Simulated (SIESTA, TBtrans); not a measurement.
# 1 layer of Rh in Ag(111), on the host's in-plane sites: electron transport, first of a series, part 3 of 3

How does the conductance change along a series of junctions, the first being 1 layer of Rh in Ag(111), on the host's in-plane sites? The current runs along the third cell vector; the first and last atoms are layers of the leads.

SIESTA 5.4.2 and TBtrans 5.4.2; PBE, numerical atomic orbitals (DZP), PseudoDojo norm-conserving files converted to PSML; Green functions with half-infinite leads (the session's first sound run).

So far, conductance (G₀): step 4 (T(E) at 0 V, 15 atoms, case layers 1) 0.632; step 6 (2 layers of Rh in Ag(111), on the host's in-plane sites, case …) 0.531; step 8 (3 layers of Rh in Ag(111), on the host's in-plane sites, case …) 0.660.

## 9. Self-consistent junction, 0 V, 18 atoms, case layers 4

This step: PBE, numerical atomic orbitals (DZP), PseudoDojo norm-conserving files converted to PSML; periodic run of the junction (SIESTA 5.4.2).

System of this step: 4 layers of Rh in Ag(111), on the host's in-plane sites. The cell holds 18 atoms: 14 Ag and 4 Rh. Its edges and angles: a = 2.934 Å, b = 2.934 Å, c = 41.078 Å, α = 90.0°, β = 90.0°, γ = 60.0°. Regions: left electrode layer, 3 atoms (3 Ag); scattering region, 12 atoms (8 Ag and 4 Rh); right electrode layer, 3 atoms (3 Ag). The structure's axis is c.

Changed here: layers 4.

DEV.fdf reads:

```
SystemLabel DEV
NumberOfAtoms 18
NumberOfSpecies 2
%block ChemicalSpeciesLabel
  1 47 Ag
  2 45 Rh
%endblock ChemicalSpeciesLabel
LatticeConstant 1.0 Ang
%block LatticeVectors
  2.934493 0.000000 0.000000
  1.467247 2.541346 0.000000
  0.000000 0.000000 41.077597
%endblock LatticeVectors
AtomicCoordinatesFormat Ang
%block AtomicCoordinatesAndAtomicSpecies
  0.000000 0.000000 1.198002 1
  1.467247 0.847115 3.594005 1
  2.934493 1.694230 5.990009 1
  0.000000 0.000000 8.386013 1
  1.467247 0.847115 10.782016 1
  2.934493 1.694230 13.178020 1
  0.000000 0.000000 15.317715 2
  1.467247 0.847115 17.201102 2
  2.934493 1.694230 19.084488 2
  0.000000 0.000000 20.967875 2
  1.467247 0.847115 23.107570 1
  2.934493 1.694230 25.503574 1
  0.000000 0.000000 27.899578 1
  1.467247 0.847115 30.295581 1
  2.934493 1.694230 32.691585 1
  0.000000 0.000000 35.087588 1
  1.467247 0.847115 37.483592 1
  2.934493 1.694230 39.879596 1
%endblock AtomicCoordinatesAndAtomicSpecies
XC.Functional GGA
XC.Authors PBE
PAO.BasisSize DZP
PAO.EnergyShift 0.01 Ry
PAO.SplitNorm 0.15
Mesh.Cutoff 300 Ry
ElectronicTemperature 300 K
Spin non-polarized
MaxSCFIterations 200
SCF.MustConverge true
SCF.DM.Tolerance 0.0001
SCF.H.Tolerance 0.001 eV
SCF.Mixer.Method Pulay
SCF.Mixer.Weight 0.05
SCF.Mixer.History 10
WriteMullikenPop 1
%block kgrid.MonkhorstPack
  10 0 0 0.0
  0 10 0 0.0
  0 0 2 0.0
%endblock kgrid.MonkhorstPack
%block TS.Elecs
  Left
  Right
%endblock TS.Elecs
%block TS.Elec.Left
  HS ELEC.TSHS
  DM-init bulk
  chemical-potential Left
  semi-inf-direction -A3
  electrode-position 1
  bulk true
  Eta 0.0001 eV
  Out-of-core true
  tbt.Out-of-core false
%endblock TS.Elec.Left
%block TS.Elec.Right
  HS ELEC.TSHS
  DM-init bulk
  chemical-potential Right
  semi-inf-direction +A3
  electrode-position end -1
  bulk true
  Eta 0.0001 eV
  Out-of-core true
  tbt.Out-of-core false
%endblock TS.Elec.Right
%block TS.ChemPots
  Left
  Right
%endblock TS.ChemPots
%block TS.ChemPot.Left
  mu V/2
  contour.eq
    begin
      C-Left
      T-Left
    end
%endblock TS.ChemPot.Left
%block TS.Contour.C-Left
  part circle
  from -110.0 eV + V/2 to -10 kT + V/2
  points 40
  method g-legendre
%endblock TS.Contour.C-Left
%block TS.Contour.T-Left
  part tail
  from prev to inf
  points 10
  method g-fermi
%endblock TS.Contour.T-Left
%block TS.ChemPot.Right
  mu -V/2
  contour.eq
    begin
      C-Right
      T-Right
    end
%endblock TS.ChemPot.Right
%block TS.Contour.C-Right
  part circle
  from -110.0 eV - V/2 to -10 kT - V/2
  points 40
  method g-legendre
%endblock TS.Contour.C-Right
%block TS.Contour.T-Right
  part tail
  from prev to inf
  points 10
  method g-fermi
%endblock TS.Contour.T-Right
TS.Elecs.Neglect.Principal true
TS.Contours.Eq.Pole 2.5 eV
%block TS.Contours.nEq
  neq
%endblock TS.Contours.nEq
%block TS.Contour.nEq.neq
  part line
  from -|V|/2 - 5 kT to |V|/2 + 5 kT
  delta 0.02 eV
  method mid-rule
%endblock TS.Contour.nEq.neq
Diag.ParallelOverK true
SaveElectrostaticPotential true
DM.UseSaveDM true
SolutionMethod diagon
TS.HS.Save true
```

Command:

```bash
OMP_NUM_THREADS=1 mpirun -n 4 siesta DEV.fdf > s3.scf0.out
```

What it wrote:

```text
[...]
initatomlists: Number of atoms, orbitals, and projectors:     18   342   324
siesta: k-grid: Number of k-points = 116
Attempting to read DM from file... Failed...
InitMesh: MESH = 30 x 30 x 432 = 388800
[...]
iscf     Eharris(eV)        E_KS(eV)     FreeEng(eV)     dDmax    Ef(eV) dHmax(eV)
[...]
scf:   26   -71800.252676   -71800.252672   -71800.282053  0.000057 -2.390082  0.004409
   scf:   27   -71800.252677   -71800.252675   -71800.282054  0.000061 -2.390162  0.003439
   scf:   28   -71800.252681   -71800.252678   -71800.282055  0.000078 -2.390232  0.001817
   scf:   29   -71800.252681   -71800.252680   -71800.282055  0.000045 -2.390278  0.000925
[...]
SCF Convergence by DM+H criterion
max |DM_out - DM_in|         :     0.0000445639
max |H_out - H_in|      (eV) :     0.0009247570
SCF cycle converged after 29 iterations
siesta:         Total =  -71800.252680
siesta:         Fermi =      -2.390278
Job completed
```

It took 3 min on 4 MPI ranks of Arm Neoverse V1, shared host; peak memory 0.99 GiB.

Counted from each run's Fermi level, the end layer's on-site energies lie 0.018 eV from those of the bulk electrode, a small step on average. The largest force on an atom between the electrode layers is 1.5 eV/Å, so this geometry lies well off its minimum at this level.

## 10. Transmission at zero bias, 18 atoms, case layers 4

This step: PBE, numerical atomic orbitals (DZP), PseudoDojo norm-conserving files converted to PSML; Hamiltonian of the periodic cell between leads' self-energies (TBtrans 5.4.2).

TBT.fdf reads:

```
TS.Voltage 0 eV
TBT.HS DEV.TSHS
%block TBT.k
  18 0 0 0.0
  0 18 0 0.0
  0 0 1 0.0
%endblock TBT.k
%block TBT.Contour.line
  from -1.02 eV to 1.02 eV
  delta 0.04 eV
  method mid-rule
%endblock TBT.Contour.line
TBT.T.Bulk true
TBT.DOS.Gf true
TBT.T.Eig 0
TBT.Elecs.Eta 0.0001 eV
%include DEV.fdf
```

Command:

```bash
OMP_NUM_THREADS=1 mpirun -n 4 tbtrans TBT.fdf > s3.tbt0.out
```

What it wrote:

```text
[set-up: chosen lines alone; mixer, timer, moment and ruler lines and repeats of a warning are left out throughout]
                           *  WELCOME TO TBtrans  *
reinit: Reading from file TBT.fdf
reinit: System Label: DEV
tbt: Number of transport k-points = 164
tbt: Electronic temperature (reference)             =  300.0000 K
tbt: No applied bias
tbt:           >> Electrodes <<
tbt: >> Left
tbt:   Chemical shift                               =    0.000000 eV
tbt:   Electronic temperature                       =  300.000000 K
[...]
tbt:   Electronic temperature                       =  300.000000 K
tbt:   Electrode self-energy imaginary Eta          =  0.1000E-03 eV
ts:              >> TBtrans contour <<
 Left principal cell is perfect!
 Right principal cell is perfect!
Region (12): [A]-device
  [ 4 -- 15 ]
  [ 1 -- 3 ]
  [ 4 -- 6 ]
  [ 16 -- 18 ]
  [ 13 -- 15 ]
Region (5): [TRI] device region
tbt: [memory] sum of electrode and sparse: 6.008 MB
tbt: Estimated file size of DEV.TBT.nc: 11.018 MB
[...]
Currents (ensure entire Fermi function window):
Left -> Right, V [V] / I [A]:  0.00000     V /  0.00000     A
Left -> Right, V [V] / P [W]:  0.00000     V /  0.00000     W
```

It took 60 s on 4 MPI ranks; peak memory 0.21 GiB.

One spin. Table of transmission by energy, zero at the Fermi level:

```csv
energy (eV),transmission
-1.000,0.487
-0.920,0.465
-0.880,0.443
-0.800,0.453
-0.720,0.478
-0.680,0.484
-0.640,0.472
-0.600,0.450
-0.520,0.339
-0.440,0.407
-0.360,0.489
-0.320,0.477
-0.240,0.448
-0.160,0.447
-0.120,0.489
-0.040,0.559
0.000,0.528
0.040,0.546
0.120,0.606
0.160,0.631
0.240,0.549
0.320,0.616
0.360,0.593
0.440,0.594
0.520,0.667
0.560,0.711
0.600,0.670
0.640,0.655
0.720,0.588
0.800,0.553
0.880,0.546
0.920,0.564
1.000,0.589
```

The conductance is 0.547 G0, 14 % under that of the case layers 1. Per area that is a resistance of 0.00176 Ω µm², or 0.575 fΩ m² once the contact resistance of the lead's 0.8113 channels (thermal mean) is taken off.

## 11. The junction at zero bias, 18 atoms, case layers 5

This step: PBE, numerical atomic orbitals (DZP), PseudoDojo norm-conserving files converted to PSML; periodic run of the junction (SIESTA 5.4.2).

System of this step: 5 layers of Rh in Ag(111), on the host's in-plane sites. The cell holds 18 atoms: 13 Ag and 5 Rh. Its edges and angles: a = 2.934 Å, b = 2.934 Å, c = 40.565 Å, α = 90.0°, β = 90.0°, γ = 60.0°. Regions: left electrode layer, 3 atoms (3 Ag); scattering region, 12 atoms (7 Ag and 5 Rh); right electrode layer, 3 atoms (3 Ag). The structure's axis is c.

Changed here: layers 5.

DEV.fdf: that of step 9 with these lines changed.

```diff
@@ -11,3 +11,3 @@
   1.467247 2.541346 0.000000
-  0.000000 0.000000 41.077597
+  0.000000 0.000000 40.564981
 %endblock LatticeVectors
@@ -25,10 +25,10 @@
   0.000000 0.000000 20.967875 2
-  1.467247 0.847115 23.107570 1
-  2.934493 1.694230 25.503574 1
-  0.000000 0.000000 27.899578 1
-  1.467247 0.847115 30.295581 1
-  2.934493 1.694230 32.691585 1
-  0.000000 0.000000 35.087588 1
-  1.467247 0.847115 37.483592 1
-  2.934493 1.694230 39.879596 1
+  1.467247 0.847115 22.851262 2
+  2.934493 1.694230 24.990957 1
+  0.000000 0.000000 27.386961 1
+  1.467247 0.847115 29.782964 1
+  2.934493 1.694230 32.178968 1
+  0.000000 0.000000 34.574972 1
+  1.467247 0.847115 36.970975 1
+  2.934493 1.694230 39.366979 1
 %endblock AtomicCoordinatesAndAtomicSpecies
```

Command:

```bash
OMP_NUM_THREADS=1 mpirun -n 4 siesta DEV.fdf > s4.scf0.out
```

What it wrote:

```text
[...]
initatomlists: Number of atoms, orbitals, and projectors:     18   342   324
siesta: k-grid: Number of k-points = 116
Attempting to read DM from file... Failed...
InitMesh: MESH = 30 x 30 x 432 = 388800
[...]
iscf     Eharris(eV)        E_KS(eV)     FreeEng(eV)     dDmax    Ef(eV) dHmax(eV)
[...]
scf:   27   -70773.165291   -70773.165287   -70773.200879  0.000086 -2.441754  0.002800
   scf:   28   -70773.165291   -70773.165289   -70773.200879  0.000055 -2.441761  0.001138
   scf:   29   -70773.165292   -70773.165290   -70773.200879  0.000031 -2.441822  0.001123
   scf:   30   -70773.165295   -70773.165293   -70773.200879  0.000057 -2.441832  0.000995
[...]
SCF Convergence by DM+H criterion
max |DM_out - DM_in|         :     0.0000565123
max |H_out - H_in|      (eV) :     0.0009947052
SCF cycle converged after 30 iterations
siesta:         Total =  -70773.165293
siesta:         Fermi =      -2.441832
Job completed
```

It took 3.1 min on 4 MPI ranks; peak memory 1 GiB.

Counted from each run's Fermi level, the end layer's on-site energies lie 0.015 eV from those of the bulk electrode, a small step on average. The largest force on an atom between the electrode layers is 1.3 eV/Å, so this geometry lies well off its minimum at this level.

## 12. T(E) at 0 V, 18 atoms, case layers 5

This step: PBE, numerical atomic orbitals (DZP), PseudoDojo norm-conserving files converted to PSML; Hamiltonian of the periodic cell between leads' self-energies (TBtrans 5.4.2).

TBT.fdf is that of step 10.

Command:

```bash
OMP_NUM_THREADS=1 mpirun -n 4 tbtrans TBT.fdf > s4.tbt0.out
```

What it wrote:

```text
[set-up: chosen lines alone; mixer, timer, moment and ruler lines and repeats of a warning are left out throughout]
                           *  WELCOME TO TBtrans  *
reinit: Reading from file TBT.fdf
reinit: System Label: DEV
tbt: Number of transport k-points = 164
tbt: Electronic temperature (reference)             =  300.0000 K
tbt: No applied bias
tbt:           >> Electrodes <<
tbt: >> Left
tbt:   Chemical shift                               =    0.000000 eV
tbt:   Electronic temperature                       =  300.000000 K
[...]
tbt:   Electronic temperature                       =  300.000000 K
tbt:   Electrode self-energy imaginary Eta          =  0.1000E-03 eV
ts:              >> TBtrans contour <<
 Left principal cell is perfect!
 Right principal cell is perfect!
Region (12): [A]-device
  [ 4 -- 15 ]
  [ 1 -- 3 ]
  [ 4 -- 6 ]
  [ 16 -- 18 ]
  [ 13 -- 15 ]
Region (5): [TRI] device region
tbt: [memory] sum of electrode and sparse: 6.079 MB
tbt: Estimated file size of DEV.TBT.nc: 11.018 MB
[...]
Currents (ensure entire Fermi function window):
Left -> Right, V [V] / I [A]:  0.00000     V /  0.00000     A
Left -> Right, V [V] / P [W]:  0.00000     V /  0.00000     W
```

Wall time 61 s (4 MPI ranks); peak memory 0.22 GiB.

One spin. Table of transmission by energy, zero at the Fermi level:

```csv
energy (eV),transmission
-1.000,0.389
-0.960,0.389
-0.880,0.442
-0.840,0.485
-0.800,0.476
-0.720,0.502
-0.680,0.513
-0.640,0.467
-0.560,0.452
-0.520,0.484
-0.440,0.527
-0.400,0.574
-0.360,0.565
-0.280,0.558
-0.240,0.517
-0.200,0.543
-0.120,0.455
-0.080,0.484
-0.040,0.502
0.000,0.474
0.040,0.504
0.080,0.577
0.120,0.626
0.200,0.528
0.240,0.494
0.280,0.514
0.360,0.507
0.400,0.477
0.440,0.514
0.520,0.525
0.560,0.539
0.640,0.576
0.680,0.627
0.720,0.593
0.800,0.579
0.840,0.565
0.880,0.562
0.960,0.531
1.000,0.561
```

The conductance is 0.498 G0, 21 % under that of the case layers 1. Per area that is a resistance of 0.00193 Ω µm², or 0.745 fΩ m² once the contact resistance of the lead's 0.8113 channels (thermal mean) is taken off.

## 13. The junction at zero bias, 18 atoms, case layers 6

This step: PBE, numerical atomic orbitals (DZP), PseudoDojo norm-conserving files converted to PSML; periodic run of the junction (SIESTA 5.4.2).

System of this step: 6 layers of Rh in Ag(111), on the host's in-plane sites. The cell holds 18 atoms: 12 Ag and 6 Rh. Cell: a = 2.934 Å, b = 2.934 Å, c = 40.052 Å, α = 90.0°, β = 90.0°, γ = 60.0°. Regions: left electrode layer, 3 atoms (3 Ag); scattering region, 12 atoms (6 Ag and 6 Rh); right electrode layer, 3 atoms (3 Ag). The structure's axis is c.

Changed here: layers 6.

DEV.fdf: that of step 11 with these lines changed.

```diff
@@ -11,3 +11,3 @@
   1.467247 2.541346 0.000000
-  0.000000 0.000000 40.564981
+  0.000000 0.000000 40.052364
 %endblock LatticeVectors
@@ -26,9 +26,9 @@
   1.467247 0.847115 22.851262 2
-  2.934493 1.694230 24.990957 1
-  0.000000 0.000000 27.386961 1
-  1.467247 0.847115 29.782964 1
-  2.934493 1.694230 32.178968 1
-  0.000000 0.000000 34.574972 1
-  1.467247 0.847115 36.970975 1
-  2.934493 1.694230 39.366979 1
+  2.934493 1.694230 24.734649 2
+  0.000000 0.000000 26.874344 1
+  1.467247 0.847115 29.270347 1
+  2.934493 1.694230 31.666351 1
+  0.000000 0.000000 34.062355 1
+  1.467247 0.847115 36.458358 1
+  2.934493 1.694230 38.854362 1
 %endblock AtomicCoordinatesAndAtomicSpecies
```

Command:

```bash
OMP_NUM_THREADS=1 mpirun -n 4 siesta DEV.fdf > s5.scf0.out
```

What it wrote:

```text
[...]
initatomlists: Number of atoms, orbitals, and projectors:     18   342   324
siesta: k-grid: Number of k-points = 116
Attempting to read DM from file... Failed...
InitMesh: MESH = 30 x 30 x 432 = 388800
[...]
iscf     Eharris(eV)        E_KS(eV)     FreeEng(eV)     dDmax    Ef(eV) dHmax(eV)
[...]
scf:   28   -69746.178028   -69746.178027   -69746.210448  0.000284 -2.496204  0.003631
   scf:   29   -69746.178028   -69746.178028   -69746.210449  0.000291 -2.496643  0.001500
   scf:   30   -69746.178030   -69746.178029   -69746.210449  0.000021 -2.496653  0.001348
   scf:   31   -69746.178038   -69746.178034   -69746.210449  0.000070 -2.496725  0.000959
[...]
SCF Convergence by DM+H criterion
max |DM_out - DM_in|         :     0.0000702388
max |H_out - H_in|      (eV) :     0.0009586804
SCF cycle converged after 31 iterations
siesta:         Total =  -69746.178034
siesta:         Fermi =      -2.496725
Job completed
```

Wall time 3.2 min (4 MPI ranks); peak memory 1 GiB.

Counted from each run's Fermi level, the end layer's on-site energies lie 0.012 eV from those of the bulk electrode, a small step on average. The largest force on an atom between the electrode layers is 1.3 eV/Å, so this geometry lies well off its minimum at this level.

## 14. T(E) at 0 V, 18 atoms, case layers 6

This step: PBE, numerical atomic orbitals (DZP), PseudoDojo norm-conserving files converted to PSML; Hamiltonian of the periodic cell between leads' self-energies (TBtrans 5.4.2).

TBT.fdf is that of step 12.

Command:

```bash
OMP_NUM_THREADS=1 mpirun -n 4 tbtrans TBT.fdf > s5.tbt0.out
```

What it wrote:

```text
[set-up: chosen lines alone; mixer, timer, moment and ruler lines and repeats of a warning are left out throughout]
                           *  WELCOME TO TBtrans  *
reinit: Reading from file TBT.fdf
reinit: System Label: DEV
tbt: Number of transport k-points = 164
tbt: Electronic temperature (reference)             =  300.0000 K
tbt: No applied bias
tbt:           >> Electrodes <<
tbt: >> Left
tbt:   Chemical shift                               =    0.000000 eV
tbt:   Electronic temperature                       =  300.000000 K
[...]
tbt:   Electronic temperature                       =  300.000000 K
tbt:   Electrode self-energy imaginary Eta          =  0.1000E-03 eV
ts:              >> TBtrans contour <<
 Left principal cell is perfect!
 Right principal cell is perfect!
Region (12): [A]-device
  [ 4 -- 15 ]
  [ 1 -- 3 ]
  [ 4 -- 6 ]
  [ 16 -- 18 ]
  [ 13 -- 15 ]
Region (5): [TRI] device region
tbt: [memory] sum of electrode and sparse: 6.151 MB
tbt: Estimated file size of DEV.TBT.nc: 11.018 MB
[...]
Currents (ensure entire Fermi function window):
Left -> Right, V [V] / I [A]:  0.00000     V /  0.00000     A
Left -> Right, V [V] / P [W]:  0.00000     V /  0.00000     W
```

Wall time 61 s (4 MPI ranks); peak memory 0.23 GiB.

One spin. Table of transmission by energy, zero at the Fermi level:

energy (eV), transmission and a bar from the least value:
```
   -1.000      0.351 ##
   -0.920      0.330 
   -0.880      0.348 ##
   -0.800      0.357 ##
   -0.720      0.385 #####
   -0.640      0.392 ######
   -0.600      0.375 ####
   -0.520      0.438 ##########
   -0.440      0.443 ##########
   -0.400      0.502 ################
   -0.360      0.435 ##########
   -0.320      0.460 ############
   -0.240      0.568 ######################
   -0.160      0.510 ################
   -0.120      0.536 ###################
   -0.040      0.662 ##############################
    0.000      0.635 ############################
    0.040      0.597 ########################
    0.080      0.645 ############################
    0.120      0.638 ############################
    0.160      0.571 ######################
    0.240      0.518 #################
    0.320      0.482 ##############
    0.360      0.461 ############
    0.440      0.458 ############
    0.520      0.509 ################
    0.600      0.534 ##################
    0.640      0.562 #####################
    0.720      0.633 ###########################
    0.800      0.620 ##########################
    0.880      0.589 #######################
    0.920      0.554 ####################
    1.000      0.545 ###################
```

The conductance is 0.630 G0, within 0.5 % of that of the case layers 1. Per area that is a resistance of 0.00153 Ω µm², or 0.342 fΩ m² once the contact resistance of the lead's 0.8113 channels (thermal mean) is taken off.

## 15. Comparing the runs

Results by setting:

```csv
case,conductance (G₀)
layers 1,0.6323
layers 2,0.5314
layers 3,0.6599
layers 4,0.5466
layers 5,0.4984
layers 6,0.6298
```

The runs together. The transmission by energy, zero at the Fermi level:

```csv
energy (eV),layers 1,layers 2,layers 3,layers 4,layers 5,layers 6
-1.000,0.483,0.489,0.459,0.487,0.389,0.351
-0.920,0.496,0.546,0.459,0.465,0.404,0.330
-0.880,0.498,0.563,0.454,0.443,0.442,0.348
-0.800,0.496,0.573,0.454,0.453,0.476,0.357
-0.680,0.478,0.571,0.444,0.484,0.513,0.416
-0.600,0.490,0.555,0.439,0.450,0.444,0.375
-0.520,0.472,0.547,0.455,0.339,0.484,0.438
-0.400,0.463,0.540,0.460,0.483,0.574,0.502
-0.280,0.515,0.556,0.556,0.443,0.558,0.481
-0.200,0.530,0.570,0.597,0.454,0.543,0.513
-0.120,0.554,0.576,0.639,0.489,0.455,0.536
0.000,0.667,0.531,0.661,0.528,0.474,0.635
0.120,0.603,0.448,0.635,0.606,0.626,0.638
0.200,0.620,0.383,0.614,0.523,0.528,0.522
0.280,0.633,0.348,0.583,0.612,0.514,0.537
0.400,0.614,0.330,0.656,0.594,0.477,0.488
0.520,0.554,0.457,0.551,0.667,0.525,0.509
0.600,0.570,0.528,0.520,0.670,0.552,0.534
0.680,0.607,0.570,0.547,0.629,0.627,0.598
0.800,0.620,0.609,0.537,0.553,0.579,0.620
0.920,0.608,0.623,0.532,0.564,0.578,0.554
1.000,0.598,0.635,0.553,0.589,0.561,0.545
```

## 16. Trend over the series

This step: conductance over a series of junctions (SIESTA post-processed).

The members are gathered to read the trend.

Conductance against layers:

```csv
layers,"conductance (G0 = 2e²/h, a cell)"
1.00,0.632
2.00,0.531
3.00,0.660
4.00,0.547
5.00,0.498
6.00,0.630
```

## 17. Outcome

- conductance, layers 1: 0.632 G₀
- conductance, layers 6: 0.630 G₀

**Reading.** The conductance goes from 0.632 to 0.630 G0 as the number of layers goes from 1 to 6, not monotonically: its largest value, 0.660 G0, lies at 3 and its least, 0.498 G0, at 5. In the case layers 1 the junction passes 78 % of what the lead's channels allow. The geometry stands as built, unrelaxed; at zero bias the first case bears forces up to 0.69 eV/Å on atoms away from the electrode layers. In the case layers 5 T(E) doesn't run one way near the Fermi level; it lies from 0.47 to 0.58 within 0.08 eV. The transverse mesh and the energy step were not refined, so the conductance is not shown to be converged. The film keeps the host's in-plane lattice and layer stacking, a strained phase that need not be stable. Of the session's 22 records, 8 are not shown: repeated electrode runs and relaxations, cycles of the same form as earlier ones, some side tests of settings, or summaries that rest on unsound runs.

[Logs are printed without paths, hosts, clocks, repeated set-up lines and the standing remarks that a program may print on its own settings, such as how far it seeks lower states.]

[Hosts, paths, dates, database ids (printed as entryN), source tags and the programs' standing remarks are cut or masked in the printed files.]

[The hand estimate by Mott's formula is printed only where it lies within 25 % of the full integral.]
